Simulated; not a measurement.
# SiC/AlN/HfN: a contact from a semiconductor to a metal, part 3 of 5

Aim: where the metal's Fermi level sits in the semiconductor's gap in SiC/AlN/HfN, and what the stack passes. The semiconductor is SiC zinc blende(111), undoped, with its far face capped by hydrogen, and the metal is HfN rock salt(111), with AlN zinc blende(111) between them (whole bilayers). After relaxation the nearest pair at the metal is Hf–Al at 3.22 Å, at a slant. The common net has a side of 3.111 Å, which strains the semiconductor by +0.4 %, the layer between by +0.0 % and the metal by -2.9 %, against typed lattice constants near PBE's. The first steps treat the bulk crystals alone.

PBE DFT, plane waves, PAW files (the session's first sound run).

So far. Step 4 (Relaxation): The largest force component on a free atom ends at 0.014 eV/Å. At one or more of this run's solves the program warned of density in the dipole ramp over its bound, where dipole, forces and levels can be off.

**5. T(E) from the semiconductor into the metal, atomic planes in the barrier 4, gap between the electrodes 7.77 Å**

This step: PBE DFT, plane waves, PAW files; ballistic transmission by layer matching between semi-infinite leads.

System of this step: SiC/AlN/HfN. The cell holds 32 atoms: 7 C, 7 Si, 8 N, 2 Al, 7 Hf and 1 H. Cell: a = 3.111 Å, b = 3.111 Å, c = 54.842 Å, α = 90.0°, β = 90.0°, γ = 120.0°. Regions: left electrode, 14 atoms (7 C and 7 Si); barrier, 4 atoms (2 N and 2 Al); right electrode, 13 atoms (7 Hf and 6 N). Vacuum lies along c.

The semiconductor is one lead and the metal the other. The lead's open channels mark its band edges against the Fermi level.

Contents of input.yaml:

```yaml
crystal:
  lattice:
    - [3.111, 0.0, 0.0]
    - [-1.5555, 2.6942050312, 0.0]
    - [0.0, 0.0, 54.841805421]
  atoms:
    - { symbol: C, position: [0.66666667, 0.33333333, 0.1476975446] }
    - { symbol: Si, position: [0.0, 0.0, 0.1591702929] }
    - { symbol: C, position: [0.0, 0.0, 0.193764793] }
    - { symbol: Si, position: [0.33333333, 0.66666667, 0.2052375413] }
    - { symbol: C, position: [0.33333333, 0.66666667, 0.2398320414] }
    - { symbol: Si, position: [0.66666667, 0.33333333, 0.2513047898] }
    - { symbol: C, position: [0.66666667, 0.33333333, 0.2858992898] }
    - { symbol: Si, position: [0.0, 0.0, 0.2973720382] }
    - { symbol: C, position: [0.0, 0.0, 0.3319665382] }
    - { symbol: Si, position: [0.33333333, 0.66666667, 0.3434392866] }
    - { symbol: C, position: [0.33333333, 0.66666667, 0.3780337866] }
    - { symbol: Si, position: [0.66666667, 0.33333333, 0.389506535] }
    - { symbol: C, position: [0.66666667, 0.33333333, 0.4243412985] }
    - { symbol: Si, position: [0.0, 0.0, 0.4351679693] }
    - { symbol: "N", position: [0.0, 0.0, 0.4680000338] }
    - { symbol: Al, position: [0.33333333, 0.66666667, 0.480639824] }
    - { symbol: "N", position: [0.33333333, 0.66666667, 0.5145025014] }
    - { symbol: Al, position: [0.66666667, 0.33333333, 0.5281034883] }
    - { symbol: Hf, position: [0.0, 0.0, 0.5767935864] }
    - { symbol: "N", position: [0.33333333, 0.66666667, 0.6017172419] }
    - { symbol: Hf, position: [0.66666667, 0.33333333, 0.625767927] }
    - { symbol: "N", position: [0.0, 0.0, 0.6504271489] }
    - { symbol: Hf, position: [0.33333333, 0.66666667, 0.6750863709] }
    - { symbol: "N", position: [0.66666667, 0.33333333, 0.6997455929] }
    - { symbol: Hf, position: [0.0, 0.0, 0.7244048149] }
    - { symbol: "N", position: [0.33333333, 0.66666667, 0.7490640368] }
    - { symbol: Hf, position: [0.66666667, 0.33333333, 0.7737232588] }
    - { symbol: "N", position: [0.0, 0.0, 0.7983824808] }
    - { symbol: Hf, position: [0.33333333, 0.66666667, 0.8230417027] }
    - { symbol: "N", position: [0.66666667, 0.33333333, 0.8477009247] }
    - { symbol: Hf, position: [0.0, 0.0, 0.8723601467] }
    - { symbol: H, position: [0.66666667, 0.33333333, 0.1276398533] }
kpoints:
  mp_grid: { grid: [12, 12, 1] }
scf:
  occupations: { method: fermi_dirac, width: 0.1 }
  max_iter: 150
hamiltonian:
  xc: pbe
efield:
  axis: 3
  dipole_correction: true
output:
  transmission:
    kmesh: [18, 18]
    e_range: [-2.5, 2.5]
    de: 0.05
    leads: [[5, 7], [24, 26]]
  dos: { projected: true, e_range: [-6, 5], de: 0.05 }
  write_potential: true
  write_density: true
  volumetric_format: npy
  elf: true
```

Run with:

```
$ dft run input.yaml --threads 4 --pin off --max-ram 10240MiB --backend cpu --events-out ev --progress --plain --runs-dir out
```

Numbers of over 12 decimals in the logs are rounded to 6 here.

Log:

```text
[...]
Crystal: 32 atoms, lattice volume = 459.666 Å³
Basis set: ecut = 420 eV, 8931 PW (Γ)
Bands: 175, of which v1, the nominal top of the filled ones, is band 143 counted from 1 (142 counted from 0)
Symmetry: 6 space group operations
[...]
k-points: 19 of 144 (time reversal used)
[...]
SCF iter   1: F=—  HF=-120446.597427 eV  |F-HF|=—  |Δ(HF+E_count)|=         —  Δρ=1.13e-2  dr2=1.13e2  ethr=1.77e-3  p=-0.030 e·Å  D=-1.20e-2 V/Å  ΔV_dip=0.66 eV  dr2_dipole=1.18e2  V_vac-E_F(+/−)=4.95/4.34 eV  ⟨swp⟩=7.0  Hψ=14419  notcnv=0  defer=175
[...]
SCF iter  17: F=-120445.816763 eV  HF=-120445.816763 eV  |F-HF|=1.02e-8  |Δ(HF+E_count)|=   4.47e-9  Δρ=9.28e-7  dr2=1.33e-8  ethr=3.51e-11  p=-0.082 e·Å  D=-3.22e-2 V/Å  ΔV_dip=1.77 eV  dr2_dipole=3.19e-10  V_vac-E_F(+/−)=4.52/2.77 eV  ⟨swp⟩=17.9  Hψ=14565  notcnv=0
[...]
SCF 1 converged in 17 iterations: F = -120445.816763 eV  dr2 = 1.33e-8
[...]
transmission: 167 of 1665 steps passed
transmission: 339 of 1665 steps passed
[...]
transmission: 1665 of 1665 steps passed
WARN: The output density's exchange-correlation potential varies sharply where the density is thin. Do not read a vacuum level from v_tot or v_xc, or from such a field of the output density. On a cell that repeats whose density bears no net charge and no dipole along the vacuum's axis use v_es (v_loc + v_h of the components); under efield.dipole_correction with no amplitude use v_es + v_field, which holds any externa [...]
SCF converged after 17 iterations
Free energy (F): -120445.816763 eV
[...]
Internal energy: -120445.613012 eV  (E = F + TS)
E sigma→0 (E₀):  -120445.714887 eV
Entropy (-TS):   -0.203751 eV (-6.367 meV/atom)
Fermi energy:    11.720444 eV
Dipole field:    D = -0.032248 V/Å  (p = -0.081918 e·Å, saw-weighted, corrected)
Work function:   Φ+ = 4.5241 eV (in doubt: plateau slope 1.2e-1 eV/Å)   Φ− = 2.7730 eV
[...]
--- Band table (eV; the first three rows and the last of 19) ---
  k-point 0: bands = [... 139 lower, 10.8161, 11.2611, 11.7132, 11.8068, 11.8068, 12.2240, 12.2240, 12.2671, ... 28 higher]
  k-point 1: bands = [... 139 lower, 10.8984, 11.1659, 11.4675, 11.8176, 12.0118, 12.0469, 12.3728, 12.4113, ... 28 higher]
  k-point 2: bands = [... 139 lower, 10.4016, 10.8411, 11.3294, 11.6890, 11.9826, 12.3966, 12.5951, 12.5977, ... 28 higher]
  k-point 18: bands = [... 139 lower, 11.5227, 11.8021, 12.6823, 12.7216, 12.7355, 12.7456, 12.9992, 13.2923, ... 28 higher]
--- Transmission ---
  basis      : 73 plane waves across, 45 finite elements along
  points     : 37, standing for a mesh of 18 x 18
  energies   : 101 from -2.500000 to 2.500000 eV about the Fermi level, 0.050000 eV apart; the leads are filled to 0.000000 eV, and channels, transmission and decay are at 0.000000 eV
  crystal 0  : C1Si1, at the sites [5, 7], period 2.5264 Å, over 15.16 Å; its Hamiltonian steps by up to 105.6 meV: too much for a lead, lay more layers or, if its atoms are ordered, name the step of that order
    offset         : up to 0.0000 Å between an atom of the period and one for which it stands
    channels       : 2.777778e-2 a spin
    conductance    : none, the energies end too early or step too widely for 300 K: set another output.transmission.e_range or a lower de, or, where they end at an eighth of basis.ecutwfc, a higher one
    slowest decay  : 0.0808 /Å at (0.4444, 0.0556)
  crystal 1  : Hf1N1, at the sites [24, 26], period 2.7047 Å, over 14.88 Å; its Hamiltonian steps by up to 23.8 meV
[...]
channels       : 1.222222e0 a spin
[...]
slowest decay  : 0.3857 /Å at (0.3333, 0.3333)
  junction   : crystal 0 to crystal 1, 16.94 to 39.56 Å
    transmission   : 2.418684e-3 a spin
[...]
```

Wall time 3 min (4 threads of Arm Neoverse V2, shared host); peak memory 2.9 GiB.

Reading the cycles: dr2 is the Hartree energy of the density residual (eV), the measure of convergence; HF is the Harris–Foulkes estimate of the energy, which meets the free energy F at convergence.

This step gave:

* free energy: -120445.8168 eV
* Fermi energy: 11.72 eV
* level to which the leads are filled: 0 eV from the Fermi level
* transmission at the Fermi level (a spin, zone mean): 0.002419
* channels of the lower lead: 0.02778
* channels of the upper lead: 1.222
* potential step in the lower lead: 105.6 meV
* potential step in the upper lead: 23.8 meV

One spin. Transmission, zone mean against energy, zero at the Fermi level:

```csv
energy (eV),"transmission, zone mean"
-2.50,0.00227
-2.35,0.00182
-2.15,0.00294
-2.00,0.00103
-1.80,0
-1.65,0
-1.45,0
-1.30,0
-1.10,0
-0.95,0
-0.80,0
-0.60,0
-0.45,0
-0.25,0
-0.10,6.9e-4
0.00,0.00242
0.10,0.00919
0.25,0.0318
0.45,0.0369
0.50,0.0465
0.60,0.0347
0.80,0.0472
0.95,0.0414
1.00,0.0449
1.10,0.0317
1.30,0.0330
1.45,0.0351
1.65,0.0482
1.80,0.0531
1.85,0.0721
2.00,0.0599
2.15,0.0686
2.35,0.103
2.45,0.156
2.50,0.148
```

One spin. Table of open channels, zone mean by energy, zero at the Fermi level:

```csv
energy (eV),lower lead,upper lead
-2.400,0.861,0.324
-2.200,0.620,0.417
-2.000,0.435,0.417
-1.800,0.287,0.528
-1.600,0.120,0.620
-1.400,0,0.694
-1.200,0,0.694
-1.000,0,0.864
-0.800,0,0.957
-0.600,0,1.03
-0.400,0,1.07
-0.200,0,1.09
0.000,0.0278,1.22
0.200,0.0648,1.35
0.400,0.120,1.52
0.600,0.139,1.5
0.800,0.213,1.61
1.000,0.306,1.63
1.200,0.343,1.57
1.400,0.361,1.69
1.600,0.472,1.70
1.800,0.528,1.69
2.000,0.602,1.67
2.200,0.639,1.90
2.400,0.824,2.14
```

Transmission over k1 and k2. At 0.0000 eV from the Fermi level.

Ten even steps from '0' (0.000) to '9' (0.200):
```
010000000100000000
000000000000000000
000000000000000000
000000000000000000
000000000000000000
000000000000000000
000000000000000000
000000000000000000
910000000000000001
000000000000000000
000000000000000000
000000000000000000
000000000000000000
000000000000000000
000000000000000000
000000000000000000
000000000100000001
900000000900000000
```
Columns: k1 (b1) from -0.5 to 0.444; rows upwards: k2 (b2) from -0.5 to 0.444.

Projected DOS an atom over height of the atomic layer and energy from the Fermi level. Layers: H C Si C Si C Si C Si C Si C Si C Si N Al N Al Hf N Hf N Hf N Hf N Hf N Hf N Hf; projections on atoms miss part of the total, and the computed bands can run out at the top of the range; a column is the mean of 2 neighbouring layers, the last of those left over.

Ten even steps from '_' (0.00 states/eV) to '@' (1.38 states/eV), each cell a mean:
```
__....__..________--====++==++::
................__--++++++**++==
..::::::::::::::::++++++++++++##
....::::::::::::::++======++++==
__..........::::::====++++++++++
____......__....__::==--::::--++
__________......__::--::::------
__________________::::::::::::::
__________________==::::::::::--
__________________==::..::::..++
__________________::..::..::..++
__________________--..........==
__________________==......__..::
..________________--..______..--
..::::::::..____..--..__________
::--------::..__::______________
::==------==--..==______________
::==--==--====::--____........__
::==--====--==++==..------------
::------------==++::++========++
::::--::::----++--::@@@@%%@@@@%%
--::::::--::::==::::##%%@@@@@@**
```
Columns: height of the atomic layer (Å) from 7.55 to 47.2 (not evenly spaced); rows upwards: energy from the Fermi level (eV) from -6 to 5.

ELF in the ca plane at fractional y = 0.333, with atoms of C and Si and Al and Hf and N and H within 0.2 Å of it. It is the smooth field of the valence electrons, not physical close to the nuclei.

Values, 5 rows by 16 columns, each cell a mean:
```
0.34 0.19 0.42 0.47 0.63 0.74 0.44 0.20 0.26 0.18 0.38 0.28 0.70 0.29 0.22 0.25
0.06 0.06 0.23 0.24 0.83 0.35 0.42 0.04 0.08 0.10 0.08 0.23 0.88 0.59 0.32 0.35
0.33 0.18 0.42 0.46 0.63 0.73 0.43 0.19 0.25 0.18 0.37 0.28 0.70 0.29 0.23 0.26
0.81 0.44 0.53 0.62 0.21 0.55 0.35 0.61 0.58 0.33 0.67 0.34 0.29 0.24 0.27 0.49
0.82 0.45 0.53 0.62 0.19 0.53 0.35 0.62 0.59 0.34 0.67 0.34 0.28 0.26 0.27 0.50
```
Columns run along c (16.0 Å, from fractional 0.33 to 0.62 of the cell), rows up along a (3.1 Å). Atoms in or near the plane, at fractional coordinates: Si at (0.39, 0.67), C at (0.42, 0.67), Al at (0.53, 0.67).

Electrostatic potential energy in the ca plane at fractional y = 0.333, with atoms of C and Si and Al and Hf and N and H within 0.2 Å of it. With pseudopotentials it is smooth inside the atoms' cores, unlike the true potential.

Ten even steps from '0' (-35 eV) to '9' (14 eV), each cell a mean:
```
99999999998744789778899999889998766789998889
99999999997200277104899999999997677679999999
99999999996000165001899999999987688679999999
99999999997300377215899999999997666689999999
99999889999755789878899999889999766799988889
89998778999888999987789988778999999999986678
89987778999999999987789987778999999999975568
89998888999888999987789998788999988999986678
```
Columns run along c (16.0 Å, from fractional 0.31 to 0.60 of the cell; values clipped at the 3rd and 97th percentile), rows up along a (3.1 Å). Atoms in or near the plane, at fractional coordinates: Si at (0.39, 0.67), C at (0.42, 0.67), Al at (0.53, 0.67).

Valence density in the ca plane at fractional y = 0.333, with atoms of C and Si and Al and Hf and N and H within 0.2 Å of it. It is the smooth field of the valence electrons, not physical close to the nuclei.

Ten even steps from '0' (0.0 e/Å³) to '9' (1.8 e/Å³), each cell a mean:
```
00000000000000000001134421001111000122211234
00000000000000000014579841000000000111113479
00000000000000000028999841000000000110013699
00000000000000000013468731000000000111112468
00000000000000000000124421001111000122211134
00000000000000000000011211112332111122110011
00000000000000000000001111112443111222100001
00000000000000000000012211112332111122110012
```
Columns run along c (16.0 Å, from fractional 0.00 to 0.29 of the cell), rows up along a (3.1 Å). Atoms in or near the plane, at fractional coordinates: C at (0.15, 0.67), Si at (0.25, 0.67), C at (0.29, 0.67), H at (0.13, 0.67).

The semiconductor's channels close between -1.50 and -0.10 eV. In the worse lead the potential repeats within 106 meV, which the program flags as too much for a lead, so a field runs through the lead, as a polar stacking gives, or the lead is short. At one or more of this run's solves the program warned of density in the dipole ramp over its bound, where dipole, forces and levels can be off.

(Part 3 of 5 ends here.)

[Logs are printed without paths, hosts, clocks, repeated set-up lines and the standing remarks that a program may print on its own settings, such as how far it seeks lower states.]

[Hosts, paths, dates, database ids (printed as entryN), source tags and the programs' standing remarks are cut or masked in the printed files.]
